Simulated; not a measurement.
# Quasiparticle gap of CdF2 (fluorite (111) film, 1 layers)

Wanted: the gap of CdF2 (fluorite (111) film, 1 layers) with a many-body correction, and the time that it takes.

Main program and level: unnamed code; LDA, then G0W0 on it, plane waves, PAW.

## Step 1: Starting point

The cell holds 3 atoms: 2 F and 1 Cd. Its edges and angles: a = 3.810 Å, b = 3.810 Å, c = 30.300 Å, α = 90.0°, β = 90.0°, γ = 120.0°. It derives from CdF2. Vacuum lies along c.

The start is a generated structure, not a measured one. The default PAW set here is soft_2. Its files were made with PBE. The Coulomb interaction is cut off across the vacuum.

## Step 2: Relaxation

The structure is relaxed first.

This step: DFT, LDA, plane waves, PAW.

Contents of input.yaml:

```yaml
crystal:
  lattice:
    - [3.809891337, 0.0, 0.0]
    - [-1.9049456685, 3.2994626835, 0.0]
    - [0.0, 0.0, 30.3]
  atoms:
    - { symbol: F, position: [0.6666666667, 0.3333333333, 0.4743336366] }
    - { symbol: Cd, position: [0.0, 0.0, 0.5] }
    - { symbol: F, position: [0.3333333333, 0.6666666667, 0.5256663634] }
  periodic: [true, true, false]
kpoints:
  mp_grid: { grid: [6, 6, 1] }
hamiltonian:
  xc: lda
scf:
  occupations: { method: fermi_dirac, width: 0.02 }
relax:
  f_tol: 0.02
  max_steps: 100
```

Run with:

```bash
$ dft run input.yaml --threads 8 --pin off --max-ram 17510MiB --backend cpu --events-out ev --progress --plain --runs-dir out
```

Numbers of over 12 decimals in the logs are rounded to 6 here.

The program printed:

```text
Engine: dft, aarch64-unknown-linux-gnu
Pseudopotentials: kind: paw
Pseudopotential: F, paw, valence charge 7, recommended cutoff 420 eV (normal), F.paw
Pseudopotential: Cd, paw, valence charge 20, recommended cutoff 420 eV (normal), Cd.paw
Functional definition: SPW92
  exchange = slater_x
  correlation = pw_c
Crystal: 3 atoms, lattice volume = 380.889 Å³
Basis set: ecut = 420 eV, 7481 PW (Γ)
Bands: 21, of which v1, the nominal top of the filled ones, is band 17 counted from 1 (16 counted from 0)
Symmetry: 12 space group operations
Space group: P-3m1 (ITA 164), of the structure as read, at distance tolerance 7.2e-5 Å
k-points: 7 of 36
Non-local potential: F, projectors of the file, l = 0: 2, l = 1: 2, l = 2: 1
Non-local potential: Cd, projectors of the file, l = 0: 3, l = 1: 2, l = 2: 2, l = 3: 1
PAW form: soft (Blöchl's): semilocal exchange-correlation on the pseudo side does not see the compensation charge
PAW frozen core: F, regenerated for the run's functional, and the local potential with it (the file was generated under x = pbe(κ = 0.804, μ = 0.219515), c = pbe(β = 0.066725))
PAW frozen core: Cd, regenerated for the run's functional, and the local potential with it (the file was generated under x = pbe(κ = 0.804, μ = 0.219515), c = pbe(β = 0.066725))
PAW one-centre angular grid: F, 110 points (default); XC on 64 Gauss nodes
PAW one-centre angular grid: Cd, 590 points (default); XC on 64 Gauss nodes
Initial density: superposition of atomic densities (neutral atoms: chi_scale 0, normalization atom), corrected by the library's trained network
Initial wavefunctions: pseudopotential atomic-orbital guess
Functional: x = slater, c = lda
SCF iter   1: F=—  HF=-9705.435391 eV  |F-HF|=—  |Δ(HF+E_count)|=         —  Δρ=7.24e-3  dr2=1.50e-1  ethr=1.77e-3  ⟨swp⟩=9.7  Hψ=931  notcnv=0
preconditioner: auto → none  [insulator: Δε(μ)=3.009 eV  Ē_g=13.443 eV  σ=0.020 eV  W_gap=1.00  n_scr=16 (ndim 8)  ℏωp=9.7 eV  f_vac=0.858  D(μ)=0.00/eV (n_scr^D=0)  ε∞_Penn≈1.5]
SCF iter   2: F=—  HF=-9705.405497 eV  |F-HF|=—  |Δ(HF+E_count)|=   2.99e-2  Δρ=4.84e-3  dr2=4.93e-2  ethr=4.41e-4  ⟨swp⟩=3.4  Hψ=352  notcnv=0
SCF iter   3: F=—  HF=-9705.391761 eV  |F-HF|=—  |Δ(HF+E_count)|=   1.37e-2  Δρ=7.46e-4  dr2=1.36e-3  ethr=1.45e-4  ⟨swp⟩=3.0  Hψ=305  notcnv=0
SCF iter   4: F=—  HF=-9705.391645 eV  |F-HF|=—  |Δ(HF+E_count)|=   1.15e-4  Δρ=2.91e-4  dr2=1.15e-4  ethr=4.01e-6  ⟨swp⟩=3.0  Hψ=314  notcnv=0
SCF iter   5: F=—  HF=-9705.391776 eV  |F-HF|=—  |Δ(HF+E_count)|=   1.30e-4  Δρ=2.32e-5  dr2=1.01e-6  ethr=3.38e-7  ⟨swp⟩=4.3  Hψ=354  notcnv=0
SCF iter   6: F=-9705.391783 eV  HF=-9705.391782 eV  |F-HF|=4.73e-7  |Δ(HF+E_count)|=   6.49e-6  Δρ=6.89e-6  dr2=9.41e-8  ethr=2.98e-9  ⟨swp⟩=5.3  Hψ=566  notcnv=0
SCF 1 converged in 6 iterations: F = -9705.391783 eV  dr2 = 9.41e-8
  greatest PAW one-centre occupation: 1.000 electrons in one spin orbital (limit 2), on the Cd atom at site 1 (counted from 0), in its partial waves of l = 0
relax step   1: F+E_penalty+E_count = -9705.39178285 eV  Δ(F+E_penalty+E_count) = +0.000e0 eV  max|allowed force component| = 2.222e-1 eV/Å  Δτ_max = 0.0000 Å  (6 SCF iters, dr2 threshold 1.00e-5 eV, accepted)
[...]
relax step   2: F+E_penalty+E_count = -9705.40338063 eV  Δ(F+E_penalty+E_count) = -1.160e-2 eV  max|allowed force component| = 3.110e-2 eV/Å  Δτ_max = 0.0611 Å  (5 SCF iters, dr2 threshold 3.09e-6 eV, accepted)
[...]
relax step   3: F+E_penalty+E_count = -9705.40361324 eV  Δ(F+E_penalty+E_count) = -2.326e-4 eV  max|allowed force component| = 1.330e-3 eV/Å  Δτ_max = 0.0072 Å  (5 SCF iters, accepted)
SCF converged after 5 iterations
Free energy (F): -9705.403613 eV
Harris-Foulkes:  -9705.403613 eV  (|F-HF|=4.46e-8)
Internal energy: -9705.403613 eV  (E = F + TS)
E sigma→0 (E₀):  -9705.403613 eV
Fermi energy:    -6.614134 eV
--- Per-component energies (eV) ---
  E_band       = -978.698949
  E_kinetic    = 911.199464
  E_local      = -61243.291847  (includes V_loc(G=0)·N_el)
  E_nonlocal   = 195.355476
  E_hartree    = 30128.168357
  E_xc         = -328.064599
  E_vxc        = -418.825333  (∫ρ·V_xc dr)
  E_paw        = -4324.724602  (= ΣΔE_a)
  E_vpaw       = -679.471972  (= ΣTr[D̂ρ^β])
  E_aug_tail   = 0.004054  (compensation charges beyond the density's cutoff)
  E_ewald      = 24954.957011
  E_core_change = 0.993072  (= ΣΔE_core)
  E_smearing   = -0.000000  (= −TS)
  E_closure    = -0.000000  (closes the sum)
  Σ components = -9705.403613   (vs F -9705.403613, Δ=0.00e0)
--- Forces (eV/Å), atoms counted from 1 ---
  atom   1  F      0.00000000     0.00000000    -0.00132957
  atom   2  Cd     0.00000000    -0.00000000     0.00000000
  atom   3  F      0.00000000    -0.00000000     0.00132957
  max |Σ_I F_I| component: 4.21e-30 eV/Å
--- Relaxed structure (3 steps of the walk, 3 accepted, 0 SCFs on fresh bases) ---
  F+E_penalty+E_count = -9705.40361324 eV   max|allowed force component| = 1.330e-3 eV/Å
  cell:  # Å, volume = 380.8890 Å³
    - [3.809891, 0.0, 0.0]
    - [-1.904946, 3.299463, 0.0]
    - [0.0, 0.0, 30.3]
  atoms:
    - { symbol: F, position: [0.666667, 0.333333, 0.476110] }
    - { symbol: Cd, position: [0, 0, 0.500000] }
    - { symbol: F, position: [0.333333, 0.666667, 0.523890] }
```

Elapsed: 1.2 s, on 8 threads of Arm Neoverse V1, shared host; peak memory 0.58 GiB.

Step by step:

```tsv
step	energy less that of the first step (eV)	largest force component (eV/Å)
1	0.0000	0.2222
2	-0.0116	0.0311
3	-0.0118	0.0013
```

The run keeps the 12 symmetry operations that it works with, so distortions that break them were not tested.

The atoms that moved most (Å):

```tsv
atom	dx	dy	dz	length
F3	0.000	0.000	-0.054	0.054
F1	0.000	0.000	0.054	0.054
```

The relaxed structure:

```xyz
3
Lattice="3.8099 0.0000 0.0000 -1.9049 3.2995 0.0000 0.0000 0.0000 30.3000" Properties=species:S:1:pos:R:3
F     1.9049    1.0998   14.4261
Cd    0.0000    0.0000   15.1500
F     0.0000    2.1996   15.8739
```

## Step 3: Bands along the symmetry lines

Levels along a band path and on the mesh show where this functional puts the band edges.

The cell differs from the one that the last finished run ended in (c 30.300 → 26.100 Å).

Contents of input.yaml:

```yaml
crystal:
  lattice:
    - [3.809891337, 0.0, 0.0]
    - [-1.9049456685, 3.2994626835, 0.0]
    - [0.0, 0.0, 26.1]
  atoms:
    - { symbol: F, position: [0.6666666667, 0.3333333333, 0.4722661405] }
    - { symbol: Cd, position: [0.0, 0.0, 0.5] }
    - { symbol: F, position: [0.3333333333, 0.6666666667, 0.5277338595] }
  periodic: [true, true, false]
kpoints:
  mp_grid: { grid: [6, 6, 1] }
  band_path:
    path:
      - [0, 0, 0]
      - [0.5, 0, 0]
      - [0.3333333333333, 0.3333333333333, 0]
      - [0, 0, 0]
    npoints: 10
hamiltonian:
  xc: lda
scf:
  occupations: { method: fermi_dirac, width: 0.02 }
  n_extra_bands: 5
output:
  eigenvalues: true
  forces: true
  stress: true
  write_density: true
  write_potential: true
  elf: true
  volumetric_format: npy
```

The program printed:

```text
[...]
Crystal: 3 atoms, lattice volume = 328.093 Å³
Basis set: ecut = 420 eV, 6411 PW (Γ)
Bands: 22, of which v1, the nominal top of the filled ones, is band 17 counted from 1 (16 counted from 0)
Symmetry: 12 space group operations
[...]
k-points: 7 of 36
[...]
SCF iter   1: F=—  HF=-9705.445763 eV  |F-HF|=—  |Δ(HF+E_count)|=         —  Δρ=7.64e-3  dr2=1.43e-1  ethr=1.77e-3  ⟨swp⟩=9.4  Hψ=958  notcnv=0
[...]
SCF iter   7: F=-9705.403525 eV  HF=-9705.403525 eV  |F-HF|=2.72e-9  |Δ(HF+E_count)|=   5.31e-7  Δρ=2.84e-6  dr2=1.51e-8  ethr=2.94e-10  ⟨swp⟩=21.9  Hψ=1427  notcnv=0
SCF 1 converged in 7 iterations: F = -9705.403525 eV  dr2 = 1.51e-8
[...]
NSCF: frozen V_eff on 31 k-points
WARN: The output density's exchange-correlation potential varies sharply where the density is thin. Do not read a vacuum level from v_tot or v_xc, or from such a field of the output density. On a cell that repeats whose density bears no net charge and no dipole along the vacuum's axis use v_es (v_loc + v_h of the components); under efield.dipole_correction with no amplitude use v_es + v_field, which holds any externa [...]
SCF converged after 7 iterations
Free energy (F): -9705.403525 eV
[...]
Internal energy: -9705.403525 eV  (E = F + TS)
E sigma→0 (E₀):  -9705.403525 eV
Fermi energy:    -6.614047 eV
[...]
--- Forces (eV/Å), atoms counted from 1 ---
  atom   1  F      0.00000000    -0.00000000     0.00054064
  atom   2  Cd     0.00000000     0.00000000     0.00000000
  atom   3  F     -0.00000000     0.00000000    -0.00054064
  max |Σ_I F_I| component: 2.10e-28 eV/Å
--- 2D stress c σ (N/m, compression-positive) ---
       -5.570305       0.000000       0.000000
        0.000000      -5.570305       0.000000
        0.000000       0.000000       0.000000
  P = ½ c Tr σ = -5.5703 N/m
--- Band table (eV; the first three rows and the last of 7) ---
  k-point 0: bands = [... 13 lower, -9.3790, -9.2024, -8.5598, -8.5598, -5.0032, -1.5641 (-1.5641°), -0.0016 (-0.0485°?), 0.2597, ... 1 higher]
  k-point 1: bands = [... 13 lower, -9.4030, -9.0677, -8.5949, -8.4600, -4.3045, -1.2498 (-1.2498°), 0.3559 (0.3181°?), 0.6383, ... 1 higher]
  k-point 2: bands = [... 13 lower, -9.9607, -8.8171, -8.7525, -8.3120, -2.8591, -0.4070 (-0.4069°), 1.1903 (1.1876°), 1.7517, ... 1 higher]
  k-point 6: bands = [... 13 lower, -10.1296, -9.2933, -8.5332, -8.5332, -1.6811, 0.8055, 2.2570, 2.2570, ... 1 higher]
  ° read free of the cell's end (the report's vacuum.weakly_bound_levels)
  °? not known for the slab's own: over its row's bound_up_to_ev there, or no deeper under its free states than its continued_xc_part_ev in size
```

The job ended after 1.4 s (8 threads; peak memory 0.58 GiB).

In the SCF lines HF is the Harris–Foulkes energy and dr2 the Hartree energy of the density residual, in eV; the loop may stop once dr2 is under the threshold and the program's other checks hold. Hψ counts applications of the Hamiltonian.

This step gave:

- filled bands: 17
- gap: 3.245 eV
- valence top at: M
- conduction bottom at: Γ
- least direct gap: 3.557 eV
- cell height: 26.10 Å
- thickness between outer atoms: 1.448 Å
- ionisation potential (top face): 8.248 eV
- electron affinity (top face): 5.003 eV

Over mesh and path the gap is 3.245 eV, from k = (0.500, 0.000, 0.000) to k = Γ. The least direct gap found is 3.557 eV, at k = Γ. The program's warnings for this run: xc potential rough in thin density.

Electronic bands along the path, in eV, zero at the top of the highest nominally filled band:

```tsv
point	band 14	band 15	band 16	band 17	band 18	band 19	band 20	band 21
Γ	-1.13	-0.95	-0.31	-0.31	3.25	6.68	8.25	8.51
halfway	-1.40	-0.69	-0.42	-0.13	4.64	7.37	9.03	9.36
M	-2.13	-0.59	-0.45	0.00	6.31	8.52	9.18	10.81
halfway	-1.99	-0.75	-0.40	-0.15	6.42	8.77	9.53	11.00
K	-1.88	-1.04	-0.28	-0.28	6.57	9.05	10.51	10.51
halfway	-1.34	-0.64	-0.47	-0.20	5.00	7.60	9.26	9.64
Γ	-1.13	-0.95	-0.31	-0.31	3.25	6.68	8.25	8.51
```

Electrostatic potential energy in the ca plane at fractional y = 0.000, with atoms of Cd within 0.2 Å of it. With pseudopotentials it is smooth inside the atoms' cores, unlike the true potential.

Values in eV, 6 rows by 16 columns, each cell a mean:
```
  0   0   0   0   0   0  -1 -11 -27 -16  -2   0   0   0   0   0
  0   0   0   0   0   0   0  -4 -13  -5  -1   0   0   0   0   0
  0   0   0   0   0   0   0  -1  -2  -1   0   0   0   0   0   0
  0   0   0   0   0   0   0  -1  -3  -1   0   0   0   0   0   0
  0   0   0   0   0   0  -1  -6 -19  -9  -1   0   0   0   0   0
  0   0   0   0   0   0  -1 -13 -27 -18  -2   0   0   0   0   0
```
Columns run along c (16.0 Å, from fractional 0.18 to 0.79 of the cell; values clipped at the 3rd and 97th percentile), rows up along a (3.8 Å). Atoms in or near the plane, at fractional coordinates: Cd at (0.50, 0.00).

Valence density in the ca plane at fractional y = 0.000, with atoms of Cd within 0.2 Å of it. It is the smooth field of the valence electrons, not physical close to the nuclei.

Ten steps, logarithmic in the rise over the least value, from '0' (0 e/Å³) to '9' (23 e/Å³), each cell a mean:
```
00000000000000000000148985200000000000000000
00000000000000000000025653100000000000000000
00000000000000000000011221000000000000000000
00000000000000000000001110000000000000000000
00000000000000000000011001000000000000000000
00000000000000000000001001000000000000000000
00000000000000000000001111000000000000000000
00000000000000000000013432000000000000000000
00000000000000000000136874100000000000000000
00000000000000000000158996200000000000000000
```
Columns run along c (16.0 Å, from fractional 0.18 to 0.79 of the cell), rows up along a (3.8 Å). Atoms in or near the plane, at fractional coordinates: Cd at (0.50, 0.00).

## Step 4: G0W0 on the 6×6×1 mesh

G0W0 replaces the xc potential by a self-energy built once from the orbitals of the start. Levels are corrected in the window of bands that the input names, at points of the mesh.

This step: G0W0 on LDA, plane waves, PAW.

input.yaml, the sections that differ from step 3:

```yaml
kpoints:
  mp_grid: { grid: [6, 6, 1] }
scf:
  occupations: { method: fixed }
  convergence: { dr2_threshold: 1.0e-10 }
gw:
  n_empty_bands: 390
  ecut_chi: 65.0
  qp_bands: [v2, c2]
  qp_kpoints: band_edges
  screening: { model: contour_deformation }
# crystal, hamiltonian: as in step 3
# output: removed
```

The program printed:

```text
[...]
Crystal: 3 atoms, lattice volume = 328.093 Å³
Basis set: ecut = 420 eV, 6411 PW (Γ)
Bands: 21, of which v1, the nominal top of the filled ones, is band 17 counted from 1 (16 counted from 0)
Symmetry: 12 space group operations
[...]
k-points: 7 of 36
[...]
SCF iter   1: F=—  HF=-9705.446173 eV  |F-HF|=—  |Δ(HF+E_count)|=         —  Δρ=7.75e-3  dr2=1.47e-1  ethr=1.77e-3  ⟨swp⟩=6.3  Hψ=715  notcnv=0  defer=12
[...]
SCF iter   8: F=-9705.403525 eV  HF=-9705.403525 eV  |F-HF|=1.04e-10  |Δ(HF+E_count)|=   8.49e-9  Δρ=1.47e-7  dr2=8.37e-11  ethr=1.00e-12  ⟨swp⟩=13.7  Hψ=982  notcnv=0
SCF 1 converged in 8 iterations: F = -9705.403525 eV  dr2 = 8.37e-11
[...]
G₀W₀ screening: q 1/7
[... further progress lines ...]
SCF converged after 8 iterations
Free energy (F): -9705.403525 eV
[...]
Internal energy: -9705.403525 eV  (E = F + TS)
E sigma→0 (E₀):  -9705.403525 eV
Fermi energy:    -8.248549 eV
[...]
--- Band table (eV; the first three rows and the last of 7) ---
  k-point 0: bands = [... 13 lower, -9.3791, -9.2025, -8.5599, -8.5599, -5.0033, -1.5644 (-1.5644°), -0.0039, 0.2582]
  k-point 1: bands = [... 13 lower, -9.4031, -9.0677, -8.5950, -8.4601, -4.3046, -1.2501 (-1.2501°), 0.3536, 0.6369]
  k-point 2: bands = [... 13 lower, -9.9608, -8.8172, -8.7526, -8.3121, -2.8591, -0.4072 (-0.4072°), 1.1889, 1.7500]
  k-point 6: bands = [... 13 lower, -10.1297, -9.2934, -8.5333, -8.5333, -1.6811, 0.8054, 2.2569, 2.2569]
  ° read free of the cell's end (the report's vacuum.weakly_bound_levels)
--- G₀W₀: contour deformation, 6 samples at zero and on the imaginary axis and 3 off it, 36 q-points, 390 empty bands' worth ---
  eigenvalues of the whole cell's RPA ε∞ on this k-mesh (on a slab, of 1 + 4πα/V) = 1.0758, 1.2887, 1.2887; static W/v taken at q = 0 is 0.857000
  gw.qp_kpoints: band_edges: 7 of 7 stored k-points solved, in 1 pass; an edge of the gap read off the rows below is read off those points alone
  `?` marks the rows in doubt; gw_qp.tsv's column doubts and the gw_qp event give each row's grounds
    ik  band        ε_KS         Σx   Σc(E_QP)       V_xc       Z   E_QP_lin       E_QP  E_QP is
     0    16     -8.5599   -34.0370     5.2003   -27.0065  0.7660   -10.4739   -10.3901  root
     0    17     -8.5599   -34.0370     5.2003   -27.0065  0.7660   -10.4739   -10.3901  root
     0    18     -5.0033    -8.9825    -2.7256   -13.6099  0.8604    -3.0599    -3.1015  root
     0    19     -1.5644    -4.7367    -1.9454    -8.1736  0.8775    -0.0429    -0.0729  root
     1    16     -8.5950   -32.8156     5.3667   -25.6597  0.7564   -10.4683   -10.3841  root
     1    17     -8.4601   -33.4297     5.2088   -26.4448  0.7633   -10.3130   -10.2362  root
     1    18     -4.3046   -10.0169    -2.6587   -14.6597  0.8509    -2.2681    -2.3204  root
     1    19     -1.2501    -4.5512    -2.0354    -8.1017  0.8746     0.2919     0.2650  root
     2    16     -8.7526   -31.5320     5.7220   -24.0139  0.7415   -10.6460   -10.5487  root
     2    17     -8.3121   -33.1135     5.2082   -26.1658  0.7625   -10.1229   -10.0516  root
     2    18     -2.8591   -11.2196    -2.8693   -16.2704  0.8327    -0.5845    -0.6776  root
     2    19     -0.4072    -4.1671    -2.3674    -8.1358  0.8665     1.2314     1.1941  root
     3    16     -8.6992   -31.7376     5.8581   -24.0011  0.7412   -10.6877   -10.5776  root ?
     3    17     -8.2485   -33.1003     5.2060   -26.1616  0.7628   -10.0510    -9.9813  root
     3    18     -1.9364   -12.0976    -3.2013   -17.6733  0.8170     0.5625     0.4379  root ?
     3    19      0.2701    -4.0801    -2.9365    -8.7816  0.8534     2.0900     2.0351  root
     4    16     -8.7144   -32.0059     5.4683   -24.7929  0.7490   -10.5432   -10.4591  root
     4    17     -8.4480   -32.6312     5.3508   -25.4832  0.7577   -10.3283   -10.2452  root
     4    18     -3.2524   -10.9941    -2.7748   -15.8864  0.8377    -1.0489    -1.1349  root
     4    19     -0.6535    -4.2971    -2.2272    -8.0907  0.8703     0.9454     0.9128  root
     5    16     -8.6774   -31.6248     5.8241   -23.9439  0.7415   -10.6399   -10.5342  root ?
     5    17     -8.4086   -32.4131     5.4074   -25.2219  0.7554   -10.2744   -10.1924  root
     5    18     -2.0520   -11.8202    -3.1514   -17.3060  0.8197     0.4022     0.2824  root ?
     5    19      0.2924    -4.2329    -2.6936    -8.6353  0.8581     2.0596     2.0011  root
     6    16     -8.5333   -31.9017     5.7005   -24.3732  0.7460   -10.4567   -10.3613  root
     6    17     -8.5333   -31.9017     5.7005   -24.3732  0.7460   -10.4567   -10.3613  root
     6    18     -1.6811   -11.9597    -3.3481   -17.7119  0.8142     0.8686     0.7229  root ?
     6    19      0.8054    -4.5891    -2.9629    -9.3699  0.8357     2.6691     2.6233  root
```

Run time: 63 s. Hardware: 8 threads; peak memory 3.4 GiB; 7.8 min of CPU time.

Numbers from this step:

- bands summed: 407
- plane waves in the screening matrix: 425
- q-points in the mesh: 36
- G0W0 gap over the corrected points: 6.880 eV
- k of the valence top: 0, -0.5, 0
- k of the conduction bottom: 0, 0, 0
- starting gap on the mesh: 3.245 eV
- Z at the valence top: 0.7628
- Z at the conduction bottom: 0.8604
- least direct G0W0 gap over the corrected points: 7.289 eV

Over all 7 irreducible mesh points the G0W0 gap is 6.880 eV, from k = (0.000, -0.500, 0.000) to k = Γ. The LDA gap of this run on the mesh is 3.245 eV. The two states that bound the G0W0 gap lie that far apart at the start, so the correction of the gap is 6.880 − 3.245 = +3.635 eV. The program marks 5 of the 28 corrected levels as in doubt (energies apart), neither edge state among them.

Labels follow the order of the start: v1 is the top filled band, c1 the lowest empty one; levels that stay degenerate share a row, the window can cut a multiplet, doubted levels are not marked in this list, bands outside the window were not corrected, and the list may be a part of the corrected levels. Levels before and after the correction, in eV, zero at the valence-band top of each column:

```tsv
	conduction bottom	valence top
Kohn-Sham	3.25	0.00
G0W0	6.88	0.00
```

```tsv
	level	occupation	energy (eV)
Kohn-Sham	Γ v2-v1	2	-0.311
Kohn-Sham	Γ c1	0	3.245
Kohn-Sham	Γ c2	0	6.684
Kohn-Sham	(0 -0.5 0) v2	2	-0.451
Kohn-Sham	(0 -0.5 0) v1	2	0.000
Kohn-Sham	(0 -0.5 0) c1	0	6.312
Kohn-Sham	(0 -0.5 0) c2	0	8.519
G0W0	Γ v2-v1	2	-0.409
G0W0	Γ c1	0	6.880
G0W0	Γ c2	0	9.908
G0W0	(0 -0.5 0) v2	2	-0.596
G0W0	(0 -0.5 0) v1	2	0.000
G0W0	(0 -0.5 0) c1	0	10.419
G0W0	(0 -0.5 0) c2	0	12.016
```

The parts of the quasiparticle energy for the two states that bound the G0W0 gap, in eV on the run's own scale (QP = start + Σx + Σc − Vxc, with Σc at the quasiparticle energy):

```tsv
edge	k	band	start	Σx	Σc	Vxc	Z	QP
valence top	(0.000, -0.500, 0.000)	17	−8.248	−33.100	5.206	−26.162	0.763	−9.981
conduction bottom	Γ	18	−5.003	−8.982	−2.726	−13.610	0.860	−3.102
```

[end of part 1 of 2]

[Paths, hosts, dates, memory and timing lines, banners, echoed tables and standing remarks are left out of the program output.]

[Logs are printed without paths, hosts, clocks, repeated set-up lines and the standing remarks that a program may print on its own settings, such as how far it seeks lower states.]

[Runs of the session that timed out or met a known fault of the program may be left out.]

[Cells called generated may have been cut or substituted from an entry of the Crystallography Open Database or the Materials Project.]

[Hosts, paths, dates, database ids (printed as entryN), source tags and the programs' standing remarks are cut or masked in the printed files.]
